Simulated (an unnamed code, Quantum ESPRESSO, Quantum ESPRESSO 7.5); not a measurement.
## Screening and band shifts of 1T-SnI2, 1 layer

How does 1T-SnI2, 1 layer respond to a gate-like field without added charge?

Main program and level: Quantum ESPRESSO 7.5; plane-wave DFT, LDA, GBRV ultrasoft pseudopotentials (geometry and cross-check by the unnamed code with PAW datasets; geometry under PBE).

## Step 1: The structure

The cell holds 3 atoms: 2 I and 1 Sn. Cell: a = 4.590 Å, b = 4.590 Å, c = 18.789 Å, α = 90.0°, β = 90.0°, γ = 120.0°. It derives from SnI2. Vacuum lies along c.

This sheet is a model structure: its symmetry is held, and its stability is not tested here.

## Step 2: Geometry from the unnamed code

The geometry comes first, from a plane-wave PAW code, so that the later runs on this slab share one structure.

input.yaml reads:

```yaml
crystal:
  lattice:
    - [4.59, 0.0, 0.0]
    - [-2.295, 3.9750566034, 0.0]
    - [0.0, 0.0, 18.788854382]
  atoms:
    - { symbol: I, position: [0.6666666667, 0.3333333333, 0.4523958634] }
    - { symbol: Sn, position: [0.0, 0.0, 0.5] }
    - { symbol: I, position: [0.3333333333, 0.6666666667, 0.5476041366] }
kpoints:
  mp_grid: { grid: [6, 6, 1] }
hamiltonian:
  xc: pbe
scf:
  occupations: { method: fermi_dirac, width: 0.05 }
  convergence: { dr2_threshold: 1.0e-08 }
efield:
  axis: 3
  dipole_correction: true
  ramp_position: 0.97
  ramp_width: 0.04
relax:
  f_tol: 0.01
  cell: { fix: [c, alpha, beta] }
output:
  write_potential: true
  write_density: true
  volumetric_format: npy
```

On the command line:

```
$ dft run input.yaml --threads 4 --pin off --max-ram 8192MiB --backend cpu --events-out ev --progress --plain --runs-dir out
```

Numbers of over 12 decimals in the logs are rounded to 6 here.

Log:

```text
Warning: relax.cell: scf.convergence.dr2_threshold = 1e-8 eV is looser than the 3e-10 eV advised for a relaxation that steers and ends on the stress (1e-10 eV for each atom of the cell: 3). What an SCF threshold leaves in a stress goes as its square root, and in the free energy as the threshold itself, and one threshold admits the most on a small cell: [figures from the program's tests cut] Set scf.convergence.dr2_threshold to 3e-10 eV or tighter. The threshold is an SCF's pass mark: one that does not reach it within its budget of iterations ends unconverged, or closes short of it on a stop that the run arms, and scf.convergence.dr2_threshold's page says what that costs each kind of run
Engine: dft, aarch64-unknown-linux-gnu
Pseudopotentials: kind: paw
Pseudopotential: I, paw, valence charge 17, recommended cutoff 420 eV (normal), I.paw
Pseudopotential: Sn, paw, valence charge 14, recommended cutoff 420 eV (normal), Sn.paw
Functional definition: PBE
  parameter kappa = 0.804
  parameter beta = 0.066725
  exchange = pbe_x(kappa = kappa, mu = beta*pi^2/3)
  correlation = pbe_c(beta = beta)
Crystal: 3 atoms, lattice volume = 342.812 Å³
Basis set: ecut = 420 eV, 6741 PW (Γ), exchange–correlation on 64×64×256 points (8 copies of the dense FFT grid, shifted against one another)
Bands: 29, of which v1, the nominal top of the filled ones, is band 24 counted from 1 (23 counted from 0)
Symmetry: 6 space group operations
k-points: 7 of 36 (time reversal used)
Non-local potential: I, projectors of the file, l = 0: 2, l = 1: 2, l = 2: 2, l = 3: 2
Non-local potential: Sn, projectors of the file, l = 0: 2, l = 1: 2, l = 2: 2, l = 3: 2
PAW form: soft (Blöchl's): semilocal exchange-correlation on the pseudo side does not see the compensation charge
PAW one-centre angular grid: I, 590 points (default); XC on 64 Gauss nodes
PAW one-centre angular grid: Sn, 590 points (default); XC on 64 Gauss nodes
Initial density: superposition of atomic densities (neutral atoms: chi_scale 0, normalization atom), corrected by the library's trained network
Initial wavefunctions: pseudopotential atomic-orbital guess
Functional: x = pbe(κ = 0.804, μ = 0.219515), c = pbe(β = 0.066725)
SCF iter   1: F=—  HF=-21047.907176 eV  |F-HF|=—  |Δ(HF+E_count)|=         —  Δρ=1.56e-3  dr2=6.43e-3  ethr=1.77e-3  p=0.000 e·Å  D=3.57e-5 V/Å  ΔV_dip=-0.00 eV  dr2_dipole=1.31e-7  V_vac-E_F(+/−)=3.66/3.67 eV  ⟨swp⟩=10.3  Hψ=1167  notcnv=0
efield: sawtooth ramp at fractional position 0.9700 (set: `efield.ramp_position`, or a place that a band, a saddle search or an elastic batch's reference lends), width 0.0400; the density the first Hamiltonian is built on has a dipole p = 0.000 e·Å; the dipole correction subtracts the counter field D = 3.57e-5 V/Å, which shifts the + side's vacuum level by -0.00 eV against the − side's; the planar-averaged density in the ramp window peaks in size at 1.1e-5 e/Å³
preconditioner: auto → Resta (q_TF=auto, 1.966 Å⁻¹)  ε∞=1.7  [insulator: Δε(μ)=0.961 eV  Ē_g=9.858 eV  σ=0.050 eV  W_gap=1.00  n_scr=52 (ndim 8)  ℏωp=8.5 eV  f_vac=0.709  D(μ)=0.00/eV (n_scr^D=0)  ε∞_Penn≈1.7  vacuum switching on, ρ_ref=7.0e-3 e/Å³]
SCF iter   2: F=—  HF=-21047.907928 eV  |F-HF|=—  |Δ(HF+E_count)|=   7.52e-4  Δρ=8.53e-4  dr2=1.78e-3  ethr=1.34e-5  p=-0.000 e·Å  D=-8.07e-5 V/Å  ΔV_dip=0.00 eV  dr2_dipole=3.43e-7  V_vac-E_F(+/−)=3.67/3.66 eV  ⟨swp⟩=2.0  Hψ=460  notcnv=0  defer=2
SCF iter   3: F=—  HF=-21047.909367 eV  |F-HF|=—  |Δ(HF+E_count)|=   1.44e-3  Δρ=2.94e-4  dr2=4.24e-4  ethr=3.71e-6  p=0.001 e·Å  D=2.90e-4 V/Å  ΔV_dip=-0.01 eV  dr2_dipole=3.66e-6  V_vac-E_F(+/−)=3.65/3.65 eV  ⟨swp⟩=3.0  Hψ=411  notcnv=0  defer=2
SCF iter   4: F=—  HF=-21047.909449 eV  |F-HF|=—  |Δ(HF+E_count)|=   8.14e-5  Δρ=9.40e-5  dr2=4.56e-5  ethr=8.83e-7  p=-0.001 e·Å  D=-3.00e-4 V/Å  ΔV_dip=0.01 eV  dr2_dipole=4.83e-6  V_vac-E_F(+/−)=3.66/3.65 eV  ⟨swp⟩=3.6  Hψ=460  notcnv=0  defer=2
SCF iter   5: F=—  HF=-21047.909443 eV  |F-HF|=—  |Δ(HF+E_count)|=   6.18e-6  Δρ=5.63e-5  dr2=4.08e-5  ethr=9.49e-8  p=0.001 e·Å  D=3.95e-4 V/Å  ΔV_dip=-0.01 eV  dr2_dipole=7.13e-6  V_vac-E_F(+/−)=3.65/3.66 eV  ⟨swp⟩=3.1  Hψ=450  notcnv=0  defer=2
SCF iter   6: F=—  HF=-21047.909431 eV  |F-HF|=—  |Δ(HF+E_count)|=   1.18e-5  Δρ=2.64e-5  dr2=2.56e-6  ethr=8.51e-8  p=-0.000 e·Å  D=-1.94e-5 V/Å  ΔV_dip=0.00 eV  dr2_dipole=4.77e-8  V_vac-E_F(+/−)=3.66/3.66 eV  ⟨swp⟩=2.0  Hψ=228  notcnv=0  defer=2
SCF iter   7: F=—  HF=-21047.909515 eV  |F-HF|=—  |Δ(HF+E_count)|=   8.39e-5  Δρ=9.48e-6  dr2=5.43e-7  ethr=5.33e-9  p=0.000 e·Å  D=1.06e-5 V/Å  ΔV_dip=-0.00 eV  dr2_dipole=4.96e-10  V_vac-E_F(+/−)=3.66/3.66 eV  ⟨swp⟩=2.1  Hψ=371  notcnv=0  defer=2
SCF iter   8: F=—  HF=-21047.909514 eV  |F-HF|=—  |Δ(HF+E_count)|=   1.73e-7  Δρ=3.92e-6  dr2=8.47e-8  ethr=1.13e-9  p=0.000 e·Å  D=1.05e-5 V/Å  ΔV_dip=-0.00 eV  dr2_dipole=1.06e-10  V_vac-E_F(+/−)=3.66/3.66 eV  ⟨swp⟩=2.9  Hψ=380  notcnv=0  defer=2
SCF iter   9: F=-21047.909514 eV  HF=-21047.909514 eV  |F-HF|=3.65e-9  |Δ(HF+E_count)|=   2.77e-8  Δρ=8.98e-7  dr2=4.48e-9  ethr=2.08e-11  p=0.000 e·Å  D=1.23e-5 V/Å  ΔV_dip=-0.00 eV  dr2_dipole=4.90e-14  V_vac-E_F(+/−)=3.66/3.66 eV  ⟨swp⟩=8.0  Hψ=1411  notcnv=0
SCF 1 converged in 9 iterations: F = -21047.909514 eV  dr2 = 4.48e-9
  greatest PAW one-centre occupation: 0.999 electrons in one spin orbital (limit 2), on the I atom at site 0 (counted from 0), in its partial waves of l = 2
relax step   1: F+E_penalty+E_count = -21047.90951437 eV  Δ(F+E_penalty+E_count) = +0.000e0 eV  max|allowed force component| = 4.209e0 eV/Å  Δτ_max = 0.0000 Å  P = +7.113 GPa  Ω = 342.812 Å³  fix = [c, alpha, beta]  reactions: c +3.520 GPa  (9 SCF iters, accepted)
Crystal: 3 atoms, lattice volume = 355.227 Å³
Basis set: ecut = 420 eV, 6969 PW (Γ), exchange–correlation on 64×64×256 points (8 copies of the dense FFT grid, shifted against one another)
Initial density: handed on by an earlier stage of this run
Initial wavefunctions: those handed on with the density
iter 1 solved again at ethr=8.95e-5 eV; its pass at ethr=3.10e-3 eV (dr2=4.30e-2 eV) is discarded
SCF iter   1: F=—  HF=-21049.806764 eV  |F-HF|=—  |Δ(HF+E_count)|=         —  Δρ=2.24e-3  dr2=4.45e-2  ethr=8.95e-5  p=-0.000 e·Å  D=-1.26e-5 V/Å  ΔV_dip=0.00 eV  dr2_dipole=8.59e-10  V_vac-E_F(+/−)=4.17/4.17 eV  ⟨swp⟩=2.0  Hψ=1329  notcnv=0
[...]
relax step   6: F+E_penalty+E_count = -21051.61371383 eV  Δ(F+E_penalty+E_count) = -3.920e-2 eV  max|allowed force component| = 1.495e-2 eV/Å  Δτ_max = 0.1306 Å  P = -0.123 GPa  Ω = 352.691 Å³  energy of the carried Pulay correction = -6.818e-4 eV  fix = [c, alpha, beta]  reactions: c -0.019 GPa  (9 SCF iters, accepted)
[...]
relax step   7: F+E_penalty+E_count = -21051.61760375 eV  Δ(F+E_penalty+E_count) = -3.890e-3 eV  max|allowed force component| = 3.579e-2 eV/Å  Δτ_max = 0.0245 Å  P = -0.106 GPa  Ω = 347.685 Å³  energy of the carried Pulay correction = -3.387e-4 eV  fix = [c, alpha, beta]  reactions: c -0.055 GPa  (8 SCF iters, accepted)
[...]
relax step   8: F+E_penalty+E_count = -21051.62009217 eV  Δ(F+E_penalty+E_count) = -2.488e-3 eV  max|allowed force component| = 1.498e-2 eV/Å  Δτ_max = 0.0149 Å  P = -0.020 GPa  Ω = 341.718 Å³  energy of the carried Pulay correction = +7.672e-5 eV  fix = [c, alpha, beta]  reactions: c -0.021 GPa  (8 SCF iters, accepted)
[...]
relax step   9: F+E_penalty+E_count = -21051.62017648 eV  Δ(F+E_penalty+E_count) = -8.431e-5 eV  max|allowed force component| = 1.799e-3 eV/Å  Δτ_max = 0.0032 Å  P = -0.000 GPa  Ω = 341.489 Å³  energy of the carried Pulay correction = +9.280e-5 eV  fix = [c, alpha, beta]  reactions: c +0.002 GPa  (6 SCF iters, accepted)
Initial wavefunctions: pseudopotential atomic-orbital guess (no wavefunctions were taken with the density)
iter 1 solved again at ethr=1.84e-6 eV; its pass at ethr=3.10e-3 eV (dr2=8.85e-4 eV) is discarded
SCF iter   1: F=—  HF=-21051.620053 eV  |F-HF|=—  |Δ(HF+E_count)|=         —  Δρ=5.74e-6  dr2=5.68e-8  ethr=1.84e-6  p=0.000 e·Å  D=5.25e-6 V/Å  ΔV_dip=-0.00 eV  dr2_dipole=4.06e-10  V_vac-E_F(+/−)=4.94/4.94 eV  ⟨swp⟩=3.0  Hψ=1575  notcnv=0
efield: sawtooth ramp at fractional position 0.9700 (set: `efield.ramp_position`, or a place that a band, a saddle search or an elastic batch's reference lends), width 0.0400; the density the first Hamiltonian is built on has a dipole p = 0.000 e·Å; the dipole correction subtracts the counter field D = 5.25e-6 V/Å, which shifts the + side's vacuum level by -0.00 eV against the − side's; the planar-averaged density in the ramp window peaks in size at 7.3e-6 e/Å³
eigensolver tolerance schedule: the retry pair's looser diagonalisation over-reported the residual by 15586.61 of it (diagonalisation noise at an unbounded share of the residual, at the tolerance the schedule requests for it); recorded, not acted on — ethr = c·dr2/N_el stays at c = 1.0e-1
preconditioner: auto → Resta (q_TF=auto, 1.967 Å⁻¹)  ε∞=2.0  [insulator: Δε(μ)=2.069 eV  Ē_g=8.726 eV  σ=0.050 eV  W_gap=1.00  n_scr=52 (ndim 8)  ℏωp=8.5 eV  f_vac=0.625  D(μ)=0.00/eV (n_scr^D=0)  ε∞_Penn≈2.0  vacuum switching on, ρ_ref=5.5e-3 e/Å³]
SCF iter   2: F=—  HF=-21051.620142 eV  |F-HF|=—  |Δ(HF+E_count)|=   8.93e-5  Δρ=4.67e-6  dr2=3.97e-8  ethr=1.18e-10  p=0.000 e·Å  D=1.07e-5 V/Å  ΔV_dip=-0.00 eV  dr2_dipole=7.05e-10  V_vac-E_F(+/−)=4.94/4.94 eV  ⟨swp⟩=3.7  Hψ=477  notcnv=0
SCF iter   3: F=—  HF=-21051.620142 eV  |F-HF|=—  |Δ(HF+E_count)|=   2.04e-8  Δρ=2.73e-6  dr2=1.15e-8  ethr=8.28e-11  p=0.000 e·Å  D=7.11e-6 V/Å  ΔV_dip=-0.00 eV  dr2_dipole=1.44e-11  V_vac-E_F(+/−)=4.94/4.94 eV  ⟨swp⟩=2.0  Hψ=241  notcnv=0
SCF iter   4: F=-21051.620142 eV  HF=-21051.620142 eV  |F-HF|=7.96e-9  |Δ(HF+E_count)|=   4.51e-9  Δρ=1.65e-6  dr2=6.36e-9  ethr=2.08e-11  p=0.000 e·Å  D=1.09e-5 V/Å  ΔV_dip=-0.00 eV  dr2_dipole=8.11e-10  V_vac-E_F(+/−)=4.94/4.94 eV  ⟨swp⟩=12.6  Hψ=1393  notcnv=0
SCF 10 converged in 4 iterations: F = -21051.620142 eV  dr2 = 6.36e-9
relax step  10: F+E_penalty+E_count = -21051.62014191 eV  Δ(F+E_penalty+E_count) = +3.457e-5 eV  max|allowed force component| = 1.812e-3 eV/Å  Δτ_max = 0.0000 Å  P = -0.005 GPa  Ω = 341.489 Å³  fix = [c, alpha, beta]  reactions: c -0.003 GPa  stress off target by 6.21e-3 GPa on what of the cell is left free  SCF on the basis re-selected at this cell (its energy is not comparable with the rows above)  (4 SCF iters)
basis re-selected at this cell: Δ(F+E_penalty+E_count) = +3.457e-5 eV, ΔP = -0.005 GPa vs the last step (what re-selecting the basis moved, of the pressure what is left beyond the Pulay correction that the steps carried, after the strain that the cell walked since its last selection, with what the two solves' SCF thresholds leave and, on support functions, any second-order correction that the steps lacked; it is no m [...]
WARN: The output density's exchange-correlation potential varies sharply where the density is thin. Do not read a vacuum level from v_tot or v_xc, or from such a field of the output density. On a cell that repeats whose density bears no net charge and no dipole along the vacuum's axis use v_es (v_loc + v_h of the components); under efield.dipole_correction with no amplitude use v_es + v_field, which holds any externa [...]
SCF converged after 4 iterations
Free energy (F): -21051.620142 eV
Harris-Foulkes:  -21051.620142 eV  (|F-HF|=7.96e-9)
Internal energy: -21051.620142 eV  (E = F + TS)
E sigma→0 (E₀):  -21051.620142 eV
Fermi energy:    -0.955271 eV
Dipole field:    D = -0.000018 V/Å  (p = -0.000035 e·Å, saw-weighted, corrected)
Work function:   Φ+ = 4.9418 eV   Φ− = 4.9414 eV
Levels:          The Fermi level and band energies are counted from a zero that moves with the ramp; work functions are not
--- Per-component energies (eV) ---
  E_band       = -1262.291474
  E_kinetic    = 560.165620
  E_local      = -22728.974327  (includes V_loc(G=0)·N_el)
  E_nonlocal   = -215.225965
  E_hartree    = 11326.499406
  E_xc         = -638.473075
  E_vxc        = -352.152867  (∫ρ·V_xc dr)
  E_paw        = -13763.147440  (= ΣΔE_a)
  E_vpaw       = -1179.099876  (= ΣTr[D̂ρ^β])
  E_aug_tail   = -0.000027  (compensation charges beyond the density's cutoff)
  E_efield     = 0.000000  (sawtooth field / dipole correction)
  E_vefield    = 0.000166  (∫n·V_field dr)
  E_ewald      = 4407.535665
  E_smearing   = -0.000000  (= −TS)
  E_closure    = -0.000000  (closes the sum)
  Σ components = -21051.620142   (vs F -21051.620142, Δ=0.00e0)
--- Forces (eV/Å), atoms counted from 1 ---
  atom   1  I     -0.00000000     0.00000000     0.00181104
  atom   2  Sn    -0.00000000     0.00000000    -0.00005597
  atom   3  I      0.00000000    -0.00000000    -0.00175688
  max |Σ_I F_I| component: 1.81e-6 eV/Å
--- Stress (GPa, compression-positive) ---
       -0.006214       0.000000       0.000000
        0.000000      -0.006214      -0.000000
        0.000000      -0.000000      -0.003163
  P = ⅓ Tr σ = -0.0052 GPa (-0.052 kbar)
--- Band table (eV; the first three rows and the last of 7) ---
  k-point 0: bands = [... 20 lower, -3.1762, -3.0001, -3.0001, -2.4191, 0.0171, 0.8876, 0.8876, 3.3504, ... 1 higher]
  k-point 1: bands = [... 20 lower, -3.5043, -3.3028, -2.9479, -2.0583, 0.5018, 1.0699, 1.1315, 3.6622, ... 1 higher]
  k-point 2: bands = [... 20 lower, -3.9051, -3.2359, -3.0344, -2.3531, 0.7575, 1.4735, 1.7385, 3.4698, ... 1 higher]
  k-point 6: bands = [... 20 lower, -4.5412, -3.2934, -3.2934, -2.1306, 1.5074, 1.5074, 1.9847, 4.7601, ... 1 higher]
--- Relaxed structure (9 steps of the walk, 9 accepted, 1 SCFs on fresh bases) ---
  F+E_penalty+E_count = -21051.62014191 eV   max|allowed force component| = 1.812e-3 eV/Å   (the final SCF, on the basis selected at the relaxed cell)
  cell:  # Å, volume = 341.4893 Å³
    - [4.581135, -3.280698140278792e-19, 0]
    - [-2.290568, 3.967379, 0]
    - [0, 0, 18.788854382]
  atoms:
    - { symbol: I, position: [0.666667, 0.333333, 0.401924] }
    - { symbol: Sn, position: [0, 0, 0.500000] }
    - { symbol: I, position: [0.333333, 0.666667, 0.598076] }
```

The job ended after 18 s (4 threads of Arm Neoverse V1, shared host; peak memory 0.62 GiB; 67 s of CPU time).

Relaxation path:

| step | energy less that of the first step (eV) | largest force component (eV/Å) | pressure (GPa) | volume (Å³) |
| --- | --- | --- | --- | --- |
| 1 | 0.0000 | 4.2085 | 7.11 | 342.81 |
| 2 | -1.8850 | 2.7606 | 4.10 | 355.23 |
| 3 | -2.9009 | 1.7216 | 2.27 | 361.94 |
| 4 | -3.4443 | 0.9029 | 1.01 | 365.49 |
| 5 | -3.6650 | 0.2784 | 0.18 | 362.82 |
| 6 | -3.7042 | 0.0149 | -0.12 | 352.69 |
| 7 | -3.7081 | 0.0358 | -0.11 | 347.68 |
| 8 | -3.7106 | 0.0150 | -0.02 | 341.72 |
| 9 | -3.7107 | 0.0018 | 0.00 | 341.49 |
| 10* | -3.7106 | 0.0018 | -0.01 | 341.49 |

Relaxation steps marked * repeat the geometry before them on a plane-wave basis chosen anew for their cell, so energy and pressure can jump there.

Forces are held to the 6 operations that the run works with; a distortion that breaks them can't arise in this run.

| cell as run | before | after | change |
| --- | --- | --- | --- |
| a (Å) | 4.590 | 4.581 | -0.2 % |
| b (Å) | 4.590 | 4.581 | -0.2 % |

The atoms that moved most (Å, along periodic axes as changes of fractional coordinates times the final cell, across vacuum about the mean position):

| atom | dx | dy | dz | length |
| --- | --- | --- | --- | --- |
| I1 | 0.000 | 0.000 | -0.948 | 0.948 |
| I3 | 0.000 | 0.000 | 0.948 | 0.948 |

Final coordinates:

```xyz
3
Lattice="4.5811 0.0000 0.0000 -2.2906 3.9674 0.0000 0.0000 0.0000 18.7889" Properties=species:S:1:pos:R:3
I     2.2906    1.3225    7.5517
Sn    0.0000    0.0000    9.3944
I     0.0000    2.6449   11.2372
```

Read from the output:

```
free energy                                                      : -21051.6201 eV
Fermi energy                                                     : -0.9553 eV
gap by band count                                                : 2.069 eV
symmetry operations                                              : 6
dipole along the normal                                          : -3.47e-5 e·Å
vacuum level at the upper face over a Fermi level inside the gap : 4.942 eV
vacuum level at the lower face over a Fermi level inside the gap : 4.941 eV
```

(Part 1 of 5 ends here.)

[Logs are printed without paths, hosts, clocks, repeated set-up lines and the standing remarks that a program may print on its own settings, such as how far it seeks lower states.]

[Hosts, paths, dates, database ids (printed as entryN), source tags and the programs' standing remarks are cut or masked in the printed files.]

[Maps of the electrostatic potential energy from the unnamed code leave out the sawtooth potential of an applied field or a dipole correction, so their vacuum need not be flat; planar profiles and work functions include it.]
